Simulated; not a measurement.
# Magnetic state of Ta/1 ML Cr on Ta(110), 2 substrate layers from several starts, part 2 of 2

Aim: find out whether Ta/1 ML Cr on Ta(110), 2 substrate layers carries moments, and which collinear order costs least.

Plane-wave spin-polarised DFT; first run at PBE; each input names its own settings.

So far: Set-up; A first, coarse relaxation; Relaxing the structure.

## (4) Order 1, typed as ferro +

Level of this step: PBE; plane-wave spin-polarised DFT, collinear, PAW, self-consistent single point; PAW set soft_1.

The density is converged from the given moments; the state reached depends on that start.

All moments start parallel, the simplest order.

File input.yaml:

```yaml
crystal:
  lattice:
    - [1.65128, -2.335263, 0.0]
    - [1.65128, 2.335263, 0.0]
    - [0.0, 0.0, 20.633005]
  atoms:
    - { symbol: Ta, position: [0.0, 0.0, 0.34798505] }
    - { symbol: Ta, position: [0.5, 0.5, 0.45723688] }
    - { symbol: Cr, position: [0.0, 0.0, 0.55632589], spin: 2.5 }
    - { symbol: Ta, position: [0.5, 0.5, 0.64748519] }
magnetization:
  spin_polarized: true
kpoints:
  mp_grid: { grid: [12, 12, 1] }
hamiltonian:
  xc: pbe
  pseudopotentials: { kind: paw, paw: { folder: soft_1 } }
scf:
  occupations: { method: fermi_dirac, width: 0.1 }
checkpoint:
  write: ground.run
  compress: false
  write_wavefunctions: false
  write_every: 100000
```

Command:

```
$ dft run input.yaml --threads 4 --pin off --max-ram 8192MiB --backend cpu --events-out ev --progress --plain --runs-dir out
```

Numbers of over 12 decimals in the logs are rounded to 6 here.

What it wrote:

```text
[...]
Crystal: 4 atoms, lattice volume = 159.129 Å³
Basis set: ecut = 420 eV, 3115 PW (Γ)
Bands: 34, of which v1, the nominal top of the filled ones, is band 27 counted from 1 (26 counted from 0)
Symmetry: 4 space group operations
[...]
k-points: 43 of 144
[...]
Starting moments: Σ|m| = 2.5 μB on 1 of 4 sites
[...]
SCF iter   1: F=—  HF=-33178.951178 eV  |F-HF|=—  |Δ(HF+E_count)|=         —  Δρ=7.58e-2 (↑7.58e-2 ↓2.70e-2)  dr2=3.02e1  dr2_m=2.07e0  M=0.410 μB ∫|m|=0.968 μB  β_m=0.30  ethr=3.10e-3  ⟨swp⟩=8.0  Hψ=14069  notcnv=0
[...]
SCF iter  16: F=-33174.955138 eV  HF=-33174.955138 eV  |F-HF|=2.55e-10  |Δ(HF+E_count)|=  7.06e-10  Δρ=3.30e-7 (↑3.30e-7 ↓2.60e-7)  dr2=4.76e-10  dr2_m=4.47e-11  M=-0.000 μB ∫|m|=0.000 μB  ethr=2.82e-12  ⟨swp⟩=1.0  Hψ=8962  notcnv=0
SCF 1 converged in 16 iterations: F = -33174.955138 eV  dr2 = 4.76e-10
[...]
SCF converged after 16 iterations
Magnetization: -0.0000 μB (26.5000 up, 26.5000 down)
Absolute magnetization: 0.0000 μB (∫|ρ↑−ρ↓|, with the PAW one-centre terms)
[...]
Per-site moments (μB) at R_I (Å): [(-3.800670458998746e-6, 1.152649), (-2.9488341481110785e-7, 1.084077), (4.512089904815287e-6, 1.032443), (-1.0312888829807985e-5, 1.032443)]
Free energy (F): -33174.955138 eV
[...]
Internal energy: -33174.811146 eV  (E = F + TS)
E sigma→0 (E₀):  -33174.883142 eV
Entropy (-TS):   -0.143992 eV (-35.998 meV/atom)
Fermi energy:    5.156334 eV
[...]
```

The job ended after 15 s (4 threads of Arm Neoverse V2, shared host; peak memory 0.62 GiB).

The column dr2 measures how far the density is from self-consistency, as an energy; F and HF (Harris–Foulkes) agree once it is small.

The site moment vanishes on all atoms.

The run ends non-magnetic by the rule used here (no moment over 0.15 μB; the largest is 0.000).

## (5) Order 2, typed as antiferro q=(1/2,1/2,0) +−

Wavevectors q are in fractions of the reciprocal vectors of the first cell as typed.

Opposed moments come next; the k mesh has the same density, so that energies compare.

The cell is doubled to 8 atoms to hold this order.

input.yaml, the sections that differ from step 4:

```yaml
crystal:
  lattice:
    - [3.30256, -4.670526, 0.0]
    - [3.30256, 0.0, 0.0]
    - [0.0, 0.0, 20.633005]
  atoms:
    - { symbol: Ta, position: [0.0, 0.0, 0.34798505] }
    - { symbol: Ta, position: [0.5, 0.0, 0.34798505] }
    - { symbol: Ta, position: [0.0, 0.5, 0.45723688] }
    - { symbol: Ta, position: [0.5, 0.5, 0.45723688] }
    - { symbol: Cr, position: [0.0, 0.0, 0.55632589], spin: 2.5 }
    - { symbol: Cr, position: [0.5, 0.0, 0.55632589], spin: -2.5 }
    - { symbol: Ta, position: [0.0, 0.5, 0.64748519] }
    - { symbol: Ta, position: [0.5, 0.5, 0.64748519] }
kpoints:
  mp_grid: { grid: [6, 12, 1] }
# magnetization, hamiltonian, scf, checkpoint: as in step 4
```

What it wrote:

```text
[...]
Crystal: 8 atoms, lattice volume = 318.258 Å³
Basis set: ecut = 420 eV, 6253 PW (Γ)
Bands: 67, of which v1, the nominal top of the filled ones, is band 53 counted from 1 (52 counted from 0)
Symmetry: 4 space group operations
[...]
k-points: 25 of 72
[...]
Starting moments: Σ|m| = 5 μB on 2 of 8 sites
Starting magnetic order: antiferromagnet; a translation exchanges its spin sublattices: spin-degenerate at every k-point
[...]
SCF iter   1: F=—  HF=-66357.407553 eV  |F-HF|=—  |Δ(HF+E_count)|=         —  Δρ=5.14e-2 (↑5.14e-2 ↓5.14e-2)  dr2=6.05e1  dr2_m=2.40e0  M=0.000 μB ∫|m|=2.671 μB  β_m=0.30  ethr=3.10e-3  ⟨swp⟩=9.2  Hψ=8162  notcnv=0  defer=1
[...]
SCF iter  14: F=-66349.910279 eV  HF=-66349.910279 eV  |F-HF|=5.06e-9  |Δ(HF+E_count)|=  6.98e-10  Δρ=5.19e-7 (↑5.18e-7 ↓5.19e-7)  dr2=5.31e-9  dr2_m=2.54e-11  M=0.000 μB ∫|m|=0.000 μB  ethr=1.72e-12  ⟨swp⟩=1.0  Hψ=5330  notcnv=0
SCF 1 converged in 14 iterations: F = -66349.910279 eV  dr2 = 5.31e-9
[...]
SCF converged after 14 iterations
Magnetization: 0.0000 μB (53.0000 up, 53.0000 down)
Absolute magnetization: 0.0001 μB (∫|ρ↑−ρ↓|, with the PAW one-centre terms)
[...]
Per-site moments (μB) at R_I (Å): [(1.7374606527285897e-6, 1.152649), (-1.7374606527285911e-6, 1.152649), (-3.2391870387785e-7, 1.084077), (3.239187038778505e-7, 1.084077), (2.9052244475132415e-5, 1.032443), (-2.9052244475132415e-5, 1.032443), (-2.9516774589902288e-6, 1.032443), (2.951677458990229e-6, 1.032443)]
Free energy (F): -66349.910279 eV
[...]
Internal energy: -66349.622296 eV  (E = F + TS)
E sigma→0 (E₀):  -66349.766288 eV
Entropy (-TS):   -0.287983 eV (-35.998 meV/atom)
Fermi energy:    5.156348 eV
[...]
--- Band table (eV; the first three rows and the last of 50) ---
  k-point 0 ↑: bands = [... 49 lower, 4.8365, 4.8697, 5.1760, 5.5725, 5.8037, 5.9289, 6.4834, 6.4874, ... 10 higher]
  k-point 1 ↑: bands = [... 49 lower, 4.7449, 4.9370, 5.1850, 5.5982, 5.6687, 5.9360, 6.2717, 6.3600, ... 10 higher]
  k-point 2 ↑: bands = [... 49 lower, 4.5373, 4.8553, 4.9612, 5.6553, 5.6917, 5.7353, 5.9836, 5.9909, ... 10 higher]
  k-point 24 ↓: bands = [... 49 lower, 4.2899, 4.4292, 4.4292, 5.0440, 5.0440, 5.2533, 5.2533, 5.5690, ... 10 higher]
```

Run time: 79 s. Hardware: 4 threads; peak memory 1.4 GiB.

The site moment vanishes on all atoms.

The run ends non-magnetic by the rule used here (no moment over 0.15 μB; the largest is 0.000).

## (6) What came out

```json
{"lowest state found": "non-magnetic", "starts that kept a moment": "0 of 2"}
```

What this shows: None of the 2 starts keeps a moment, so these runs find no magnetism at this level; orders in larger cells may still exist. The runs' energies spread over under 0.001 meV an atom.

To bear in mind: Only free energies at a smearing of 0.1 eV are compared; with states at the Fermi level the differences shift at zero width. Only the starts of this study were tried, which is no proof of the ground state: further patterns and wavevectors are not in the ranking.

[Logs and program files are shortened in this print: banners, set-up blocks, solver, clock and traceback lines can be left out without a mark of their own.]

[Logs are printed without paths, hosts, clocks, repeated set-up lines and the standing remarks that a program may print on its own settings, such as how far it seeks lower states.]

[Hosts, paths, dates, database ids (printed as entryN), source tags and the programs' standing remarks are cut or masked in the printed files.]

[Where a cell is said to come from a database of computed structures, the database is the Materials Project.]
